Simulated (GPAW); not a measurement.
# Ti2NCl2 MXene monolayer in an electric field

Wanted: the out-of-plane polarisability of Ti2NCl2 MXene monolayer.

Calculated with GPAW 26.7.0; GPAW, PAW setups; layer in a repeated cell with vacuum, relaxation of atoms and in-plane cell, in the first sound run; inputs show where later runs differ.

## Step 1: The structure

The cell holds 5 atoms: 2 Cl, 2 Ti and 1 N. Its edges and angles: a = 3.029 Å, b = 3.029 Å, c = 19.851 Å, α = 90.0°, β = 90.0°, γ = 120.0°. Vacuum lies along c.

Coordinates:

```cif
data_structure
_symmetry_space_group_name_H-M 'P 1'
_symmetry_Int_Tables_number 1
_cell_length_a 3.0287
_cell_length_b 3.0287
_cell_length_c 19.8507
_cell_angle_alpha 90.000
_cell_angle_beta 90.000
_cell_angle_gamma 120.000
_cell_volume 157.70
loop_
_atom_site_label
_atom_site_type_symbol
_atom_site_fract_x
_atom_site_fract_y
_atom_site_fract_z
_atom_site_occupancy
Cl1 Cl 0.33333 0.66667 0.35263 1
Ti2 Ti 0.66667 0.33333 0.43980 1
N3 N 0.00000 0.00000 0.50000 1
Ti4 Ti 0.33333 0.66667 0.56020 1
Cl5 Cl 0.66667 0.33333 0.64737 1
```

## Step 2: Relaxation

Forces are removed first; all later runs use this geometry.

Contents of run.py:

```python
import json
import numpy as np
from ase import Atoms
from ase.filters import FrechetCellFilter
from ase.optimize import BFGS
from gpaw import GPAW, PW

slab = Atoms(
    ['Cl', 'Ti', 'N', 'Ti', 'Cl'],
    positions=[
        [-0.00000, 1.74864, 7.00000],
        [1.51437, 0.87432, 8.73027],
        [0.00000, 0.00000, 9.92533],
        [-0.00000, 1.74864, 11.12039],
        [1.51437, 0.87432, 12.85067]],
    cell=[[3.02874, 0.0, 0.0], [-1.51437, 2.62297, 0.0], [0.0, 0.0, 19.8507]],
    pbc=[True, True, True])

slab.calc = GPAW(mode=PW(600), xc='PBE', kpts={'size': (12, 12, 1), 'gamma': True},
                 occupations={'name': 'fermi-dirac', 'width': 0.05}, nbands='160%',
                 convergence={'density': 1e-05}, maxiter=200,
                 symmetry={'tolerance': 1e-3}, txt='slab.txt')
result = {}
# The in-plane cell is free; stress needs a cell that repeats along all three vectors
path = []
opt = BFGS(FrechetCellFilter(slab, mask=[1, 1, 0, 0, 0, 1]), maxstep=0.2)
opt.attach(lambda: path.append((slab.get_potential_energy(), slab.positions.tolist(), slab.get_forces().tolist())))
result['relaxed'] = bool(opt.run(fmax=0.02, steps=45))
result['path'] = path
result['cell'] = slab.cell.tolist()
print('in-plane lattice', slab.cell.cellpar().round(4)[[0, 1, 5]])
energy = slab.get_potential_energy()
fermi = slab.calc.get_fermi_level()
v = slab.calc.get_electrostatic_potential().mean((0, 1)) - fermi
n = slab.calc.get_pseudo_density().mean((0, 1))
L = slab.cell[2, 2]
z = np.arange(len(v)) * L / len(v)
low, high = slab.positions[:, 2].min(), slab.positions[:, 2].max()
below, above = np.interp([low - 4.8, high + 4.8], z, v)
slopes = [np.interp(x, z, np.gradient(v, z)) for x in (low - 4.8, high + 4.8)]
eps = np.array([[slab.calc.get_eigenvalues(k, s) for k in range(len(slab.calc.get_ibz_k_points()))]
                for s in range(slab.calc.get_number_of_spins())]) - fermi
top, bottom = eps[eps < 0].max(), eps[eps > 0].min()
dipole = slab.get_dipole_moment()[2]
print(f'energy {energy:.4f} eV, Fermi level {fermi:.4f} eV, dipole {dipole:.5f} e A')
print(f'potential 4.8 A off the faces, from the Fermi level: lower {below:.4f} eV, upper {above:.4f} eV')
print(f'slope of the potential there: lower {slopes[0]:.5f}, upper {slopes[1]:.5f} eV/A')
print(f'nearest levels on the mesh: {top:.4f} and {bottom:.4f} eV')
print('magnetic moment', round(slab.get_magnetic_moment(), 3))
result.update(energy=energy, fermi=fermi, dipole=dipole, below=below, above=above, slopes=slopes, edges=[top, bottom],
              z=z.tolist(), v=v.tolist(), n=n.tolist(), positions=slab.positions.tolist(),
              forces=slab.get_forces(apply_constraint=False).tolist(), moments=slab.get_magnetic_moments().tolist())
json.dump(result, open('result.json', 'w'))
```

Started as:

```sh
$ OMP_NUM_THREADS=1 OPENBLAS_NUM_THREADS=1 python run.py
```

What it wrote:

```text
Step          Energy          fmax
BFGS:    0      -32.771370        1.581497
BFGS:    1      -32.865040        0.978903
BFGS:    2      -33.019615        0.763954
BFGS:    3      -33.088241        0.805960
BFGS:    4      -33.314603        0.803507
BFGS:    5      -33.385876        0.647688
BFGS:    6      -33.418100        0.383683
BFGS:    7      -33.426346        0.240247
BFGS:    8      -33.428740        0.286998
BFGS:    9      -33.430937        0.181866
BFGS:   10      -33.430608        0.047041
BFGS:   11      -33.430669        0.002470
in-plane lattice [  3.2105   3.2105 120.    ]
energy -33.4221 eV, Fermi level 1.0988 eV, dipole -0.00057 e A
potential 4.8 A off the faces, from the Fermi level: lower 4.2914 eV, upper 4.2942 eV
slope of the potential there: lower -0.00084, upper -0.00034 eV/A
nearest levels on the mesh: -0.0207 and 0.0080 eV
magnetic moment 0.0
```

Wall time 5.5 min (1 thread of AMD EPYC 9B45 (Zen 5), shared host); peak memory 0.5 GiB.

This run has no spin polarisation, although Ti can carry a moment.

Numbers from this step:

```yaml
dipole_along_the_normal: -5.67e-4 e·Å
levels_nearest_the_fermi_level_on_the_mesh: -0.02065, 0.007971 eV from the Fermi level
```

The electrostatic potential energy of an electron (without an applied field's), less the Fermi level, planar mean oscillates, so the rows of the table below give means over windows of 1.49 Å about each position, cut where the curve ends. Its maxima inside the range that stand out by 2 % of the span (Å: eV): 8.0: -4.10, 9.5: -9.68, 10.3: -9.68, 11.8: -4.09. Its minima: 7.2: -19.3, 8.9: -17.1, 9.9: -14.4, 10.9: -17.1, 12.7: -19.3.

The electrostatic potential energy of an electron (without an applied field's), less the Fermi level, planar mean by z; means over each step:

| z (Å) | electrostatic potential energy of an electron (without an applied field's), less the Fermi level, planar mean (eV) |
| --- | --- |
| 0.74 | 4.29 |
| 2.23 | 4.29 |
| 3.72 | 4.29 |
| 5.21 | 4.15 |
| 6.70 | -6.62 |
| 8.19 | -9.38 |
| 9.68 | -12.3 |
| 11.17 | -11.3 |
| 12.66 | -9.98 |
| 14.15 | 3.58 |
| 15.64 | 4.29 |
| 17.13 | 4.29 |
| 18.62 | 4.29 |

The pseudo valence density, planar mean oscillates, so the rows of the table below give means over windows of 1.49 Å about each position, cut where the curve ends. Its maxima inside the range that stand out by 2 % of the span (Å: e/Å³): 7.4: 0.558, 8.9: 1.41, 10.9: 1.41, 12.4: 0.558. Its minima: 8.1: 0.333, 9.6: 0.718, 11.7: 0.333.

Pseudo valence density, planar mean against z; means over each step:

```csv
z (Å),"pseudo valence density, planar mean (e/Å³)"
3.72,5.7e-5
5.21,0.00911
6.70,0.347
8.19,0.661
9.68,0.849
11.17,0.856
12.66,0.465
14.15,0.0470
15.64,2.9e-4
17.13,2.3e-6
```

The relaxation lowered the energy of the cell by 0.658 eV (energies extrapolated to zero smearing; the optimiser's log prints free energies). The largest force left on a free atom is 0.0025 eV/Å.

## Step 3: Plane waves, PBE

With the geometry fixed, the planar mean of the potential gives the vacuum level on each side.

This step: GPAW, PAW setups; slab in vacuum (GPAW 26.7.0).

The cell differs from the one that the last finished run ended in (c 19.851 → 19.436 Å).

run.py, as its differences from that of step 2:

```diff
@@ -3,4 +3,2 @@
 from ase import Atoms
-from ase.filters import FrechetCellFilter
-from ase.optimize import BFGS
 from gpaw import GPAW, PW
@@ -10,23 +8,16 @@
     positions=[
-        [-0.00000, 1.74864, 7.00000],
-        [1.51437, 0.87432, 8.73027],
-        [0.00000, 0.00000, 9.92533],
-        [-0.00000, 1.74864, 11.12039],
-        [1.51437, 0.87432, 12.85067]],
-    cell=[[3.02874, 0.0, 0.0], [-1.51437, 2.62297, 0.0], [0.0, 0.0, 19.8507]],
-    pbc=[True, True, True])
+        [0.00000, 1.85358, 7.00000],
+        [1.60525, 0.92679, 8.69185],
+        [0.00000, 0.00000, 9.71821],
+        [0.00000, 1.85358, 10.74458],
+        [1.60525, 0.92679, 12.43644]],
+    cell=[[3.2105, -0.0, 0.0], [-1.60525, 2.78038, 0.0], [0.0, 0.0, 19.4364]],
+    pbc=[True, True, False])
 
-slab.calc = GPAW(mode=PW(600), xc='PBE', kpts={'size': (12, 12, 1), 'gamma': True},
+slab.calc = GPAW(mode=PW(500), xc='PBE', kpts={'size': (12, 12, 1), 'gamma': True},
                  occupations={'name': 'fermi-dirac', 'width': 0.05}, nbands='160%',
                  convergence={'density': 1e-05}, maxiter=200,
+                 poissonsolver={'dipolelayer': 'xy'},
                  symmetry={'tolerance': 1e-3}, txt='slab.txt')
 result = {}
-# The in-plane cell is free; stress needs a cell that repeats along all three vectors
-path = []
-opt = BFGS(FrechetCellFilter(slab, mask=[1, 1, 0, 0, 0, 1]), maxstep=0.2)
-opt.attach(lambda: path.append((slab.get_potential_energy(), slab.positions.tolist(), slab.get_forces().tolist())))
-result['relaxed'] = bool(opt.run(fmax=0.02, steps=45))
-result['path'] = path
-result['cell'] = slab.cell.tolist()
-print('in-plane lattice', slab.cell.cellpar().round(4)[[0, 1, 5]])
 energy = slab.get_potential_energy()
```

What it wrote:

```text
energy -32.9424 eV, Fermi level 1.2150 eV, dipole 0.00055 e A
potential 4.8 A off the faces, from the Fermi level: lower 4.2998 eV, upper 4.2888 eV
slope of the potential there: lower -0.00030, upper 0.00030 eV/A
nearest levels on the mesh: -0.0215 and 0.0083 eV
magnetic moment 0.0
```

It took 34 s on 1 thread; peak memory 0.25 GiB.

Numbers from this step:

```yaml
dipole_along_the_normal: 5.46e-4 e·Å
levels_nearest_the_fermi_level_on_the_mesh: -0.02154, 0.008332 eV from the Fermi level
upper_work_function: 4.289 eV
lower_work_function: 4.300 eV
```

The electrostatic potential energy of an electron (without an applied field's), less the Fermi level, planar mean oscillates, so the rows of the table below give means over windows of 1.57 Å about each position, cut where the curve ends. Its maxima inside the range that stand out by 2 % of the span (Å: eV): 7.8: -4.06, 9.3: -9.76, 10.1: -9.76, 11.7: -4.06. Its minima: 7.0: -19.3, 8.7: -17.2, 9.7: -14.5, 10.7: -17.2, 12.4: -19.3.

Electrostatic potential energy of an electron (without an applied field's), less the Fermi level, planar mean against z; means over each step:

| z (Å) | electrostatic potential energy of an electron (without an applied field's), less the Fermi level, planar mean (eV) |
| --- | --- |
| 0.79 | 4.30 |
| 2.35 | 4.30 |
| 3.92 | 4.30 |
| 5.49 | 3.50 |
| 7.06 | -9.81 |
| 8.63 | -11.7 |
| 10.20 | -13.3 |
| 11.77 | -10.1 |
| 13.34 | -1.02 |
| 14.91 | 4.26 |
| 16.48 | 4.29 |
| 18.05 | 4.29 |

The pseudo valence density, planar mean oscillates, so the rows of the table below give means over windows of 1.48 Å about each position, cut where the curve ends. Its maxima inside the range that stand out by 2 % of the span (Å: e/Å³): 7.2: 0.555, 8.7: 1.41, 10.7: 1.41, 12.2: 0.555. Its minima: 8.0: 0.345, 10.0: 0.722, 11.5: 0.345.

The pseudo valence density, planar mean by z; means over each step:

z (Å), pseudo valence density, planar mean (e/Å³) and a bar:
```
     3.70       0.00 
     5.18       0.02 #
     6.66       0.40 ###############
     8.14       0.74 ###########################
     9.62       0.80 #############################
    11.10       0.82 ##############################
    12.58       0.45 ################
    14.06       0.03 #
    15.54       0.00 
    17.02       0.00
```

The potential is flat to 3.0e-4 eV/Å where it is read, so the vacuum is wide enough.

## Step 4: Field on

A uniform field along the normal polarises the slab; the atoms stay fixed, so this is the electronic response alone.

run.py, as its differences from that of step 3:

```diff
@@ -4,2 +4,3 @@
 from gpaw import GPAW, PW
+from gpaw.external import ConstantElectricField
 
@@ -20,2 +21,3 @@
                  poissonsolver={'dipolelayer': 'xy'},
+                 external=ConstantElectricField(-0.2, [0, 0, 1]),
                  symmetry={'tolerance': 1e-3}, txt='slab.txt')
```

What it wrote:

```text
energy -32.9491 eV, Fermi level 1.2141 eV, dipole -0.06727 e A
potential 4.8 A off the faces, from the Fermi level: lower 3.6140 eV, upper 4.9779 eV
slope of the potential there: lower -0.00039, upper 0.00022 eV/A
nearest levels on the mesh: -0.0216 and 0.0083 eV
magnetic moment 0.0
```

Elapsed: 2.1 min, on 1 thread; peak memory 0.52 GiB.

This step gave:

```yaml
dipole_along_the_normal: -0.06727 e·Å
levels_nearest_the_fermi_level_on_the_mesh: -0.02160, 0.008309 eV from the Fermi level
potential_below_the_slab_the_applied_field_s_own_ramp_left_out: 3.614 eV from the Fermi level
potential_above_the_slab_the_applied_field_s_own_ramp_left_out: 4.978 eV from the Fermi level
```

The electrostatic potential energy of an electron (without an applied field's), less the Fermi level, planar mean oscillates, so the rows of the table below give means over windows of 1.57 Å about each position, cut where the curve ends. Its maxima inside the range that stand out by 2 % of the span (Å: eV): 7.8: -4.41, 9.3: -9.84, 10.1: -9.69, 11.7: -3.70. Its minima: 7.0: -19.8, 8.7: -17.4, 9.7: -14.5, 10.7: -17.0, 12.4: -18.8.

Electrostatic potential energy of an electron (without an applied field's), less the Fermi level, planar mean against z; means over each step:

z (Å), electrostatic potential energy of an electron (without an applied field's), less the Fermi level, planar mean (eV) and a bar from the least value:
```
     0.79        3.7 ############################
     2.35        3.6 ############################
     3.92        3.6 ############################
     5.49        2.8 ##########################
     7.06      -10.3 #####
     8.63      -11.9 ##
    10.20      -13.2 
    11.77       -9.7 ######
    13.34       -0.4 #####################
    14.91        4.9 ##############################
    16.48        5.0 ##############################
    18.05        5.0 ##############################
```

The dipole is now -0.0673 e Å, against 5.5e-4 in the run without a field.

## Step 5: In a field

run.py, as its differences from that of step 4:

```diff
@@ -21,3 +21,3 @@
                  poissonsolver={'dipolelayer': 'xy'},
-                 external=ConstantElectricField(-0.2, [0, 0, 1]),
+                 external=ConstantElectricField(-0.1, [0, 0, 1]),
                  symmetry={'tolerance': 1e-3}, txt='slab.txt')
```

What it wrote:

```text
energy -32.9441 eV, Fermi level 1.2148 eV, dipole -0.03363 e A
potential 4.8 A off the faces, from the Fermi level: lower 3.9538 eV, upper 4.6357 eV
slope of the potential there: lower -0.00034, upper 0.00026 eV/A
nearest levels on the mesh: -0.0216 and 0.0083 eV
magnetic moment 0.0
```

The job ended after 2.1 min (1 thread; peak memory 0.52 GiB).

Numbers from this step:

* dipole along the normal: -0.03363 e·Å
* levels nearest the Fermi level on the mesh: -0.02156, 0.008311 eV from the Fermi level
* potential below the slab, the applied field's own ramp left out: 3.954 eV from the Fermi level
* potential above the slab, the applied field's own ramp left out: 4.636 eV from the Fermi level

The electrostatic potential energy of an electron (without an applied field's), less the Fermi level, planar mean oscillates, so the rows of the table below give means over windows of 1.57 Å about each position, cut where the curve ends. Its maxima inside the range that stand out by 2 % of the span (Å: eV): 7.8: -4.24, 9.3: -9.80, 10.1: -9.73, 11.7: -3.88. Its minima: 7.0: -19.5, 8.7: -17.3, 9.7: -14.5, 10.7: -17.1, 12.4: -19.0.

Table of electrostatic potential energy of an electron (without an applied field's), less the Fermi level, planar mean by z; means over each step:

z (Å), electrostatic potential energy of an electron (without an applied field's), less the Fermi level, planar mean (eV) and a bar from the least value:
```
     0.79        4.0 #############################
     2.35        4.0 #############################
     3.92        3.9 #############################
     5.49        3.2 ############################
     7.06      -10.1 #####
     8.63      -11.8 ##
    10.20      -13.2 
    11.77       -9.9 ######
    13.34       -0.7 #####################
    14.91        4.6 ##############################
    16.48        4.6 ##############################
    18.05        4.6 ##############################
```

The dipole is now -0.0336 e Å, against 5.5e-4 in the run without a field.

## Step 6: Field on

run.py, as its differences from that of step 5:

```diff
@@ -21,3 +21,3 @@
                  poissonsolver={'dipolelayer': 'xy'},
-                 external=ConstantElectricField(-0.1, [0, 0, 1]),
+                 external=ConstantElectricField(-0.05, [0, 0, 1]),
                  symmetry={'tolerance': 1e-3}, txt='slab.txt')
```

What it wrote:

```text
energy -32.9428 eV, Fermi level 1.2149 eV, dipole -0.01682 e A
potential 4.8 A off the faces, from the Fermi level: lower 4.1240 eV, upper 4.4649 eV
slope of the potential there: lower -0.00032, upper 0.00028 eV/A
nearest levels on the mesh: -0.0215 and 0.0083 eV
magnetic moment 0.0
```

Run time: 2.1 min. Hardware: 1 thread; peak memory 0.52 GiB.

## Step 7: In a field

run.py, as its differences from that of step 6:

```diff
@@ -21,3 +21,3 @@
                  poissonsolver={'dipolelayer': 'xy'},
-                 external=ConstantElectricField(-0.05, [0, 0, 1]),
+                 external=ConstantElectricField(0.05, [0, 0, 1]),
                  symmetry={'tolerance': 1e-3}, txt='slab.txt')
```

What it wrote:

```text
energy -32.9428 eV, Fermi level 1.2149 eV, dipole 0.01682 e A
potential 4.8 A off the faces, from the Fermi level: lower 4.4649 eV, upper 4.1240 eV
slope of the potential there: lower -0.00028, upper 0.00032 eV/A
nearest levels on the mesh: -0.0215 and 0.0083 eV
magnetic moment 0.0
```

The job ended after 2.1 min (1 thread; peak memory 0.52 GiB).

## Step 8: Field on

run.py, as its differences from that of step 7:

```diff
@@ -21,3 +21,3 @@
                  poissonsolver={'dipolelayer': 'xy'},
-                 external=ConstantElectricField(0.05, [0, 0, 1]),
+                 external=ConstantElectricField(0.1, [0, 0, 1]),
                  symmetry={'tolerance': 1e-3}, txt='slab.txt')
```

What it wrote:

```text
energy -32.9441 eV, Fermi level 1.2148 eV, dipole 0.03363 e A
potential 4.8 A off the faces, from the Fermi level: lower 4.6357 eV, upper 3.9538 eV
slope of the potential there: lower -0.00026, upper 0.00034 eV/A
nearest levels on the mesh: -0.0216 and 0.0083 eV
magnetic moment 0.0
```

It took 2.1 min on 1 thread; peak memory 0.52 GiB.

The dipole is now 0.0336 e Å, against 5.5e-4 in the run without a field.

## Step 9: In a field

run.py, as its differences from that of step 8:

```diff
@@ -21,3 +21,3 @@
                  poissonsolver={'dipolelayer': 'xy'},
-                 external=ConstantElectricField(0.1, [0, 0, 1]),
+                 external=ConstantElectricField(0.2, [0, 0, 1]),
                  symmetry={'tolerance': 1e-3}, txt='slab.txt')
```

What it wrote:

```text
energy -32.9491 eV, Fermi level 1.2141 eV, dipole 0.06727 e A
potential 4.8 A off the faces, from the Fermi level: lower 4.9779 eV, upper 3.6141 eV
slope of the potential there: lower -0.00022, upper 0.00039 eV/A
nearest levels on the mesh: -0.0216 and 0.0083 eV
magnetic moment 0.0
```

The job ended after 2.1 min (1 thread; peak memory 0.52 GiB).

The electrostatic potential energy of an electron (without an applied field's), less the Fermi level, planar mean oscillates, so the rows of the table below give means over windows of 1.57 Å about each position, cut where the curve ends. Its maxima inside the range that stand out by 2 % of the span (Å: eV): 0.9: 4.98, 7.8: -3.70, 9.3: -9.69, 10.1: -9.84, 11.7: -4.41. Its minima: 7.0: -18.8, 8.7: -17.0, 9.7: -14.5, 10.7: -17.4, 12.4: -19.8.

Electrostatic potential energy of an electron (without an applied field's), less the Fermi level, planar mean against z; means over each step:

| z (Å) | electrostatic potential energy of an electron (without an applied field's), less the Fermi level, planar mean (eV) |
| --- | --- |
| 0.79 | 4.90 |
| 2.35 | 4.98 |
| 3.92 | 4.97 |
| 5.49 | 4.16 |
| 7.06 | -9.33 |
| 8.63 | -11.5 |
| 10.20 | -13.4 |
| 11.77 | -10.5 |
| 13.34 | -1.63 |
| 14.91 | 3.59 |
| 16.48 | 3.61 |
| 18.05 | 3.61 |

The dipole is now 0.0673 e Å, against 5.5e-4 in the run without a field.

[end of part 1 of 2]

[Logs are printed without paths, hosts, clocks, repeated set-up lines and the standing remarks that a program may print on its own settings, such as how far it seeks lower states.]

[Hosts, paths, dates, database ids (printed as entryN), source tags and the programs' standing remarks are cut or masked in the printed files.]
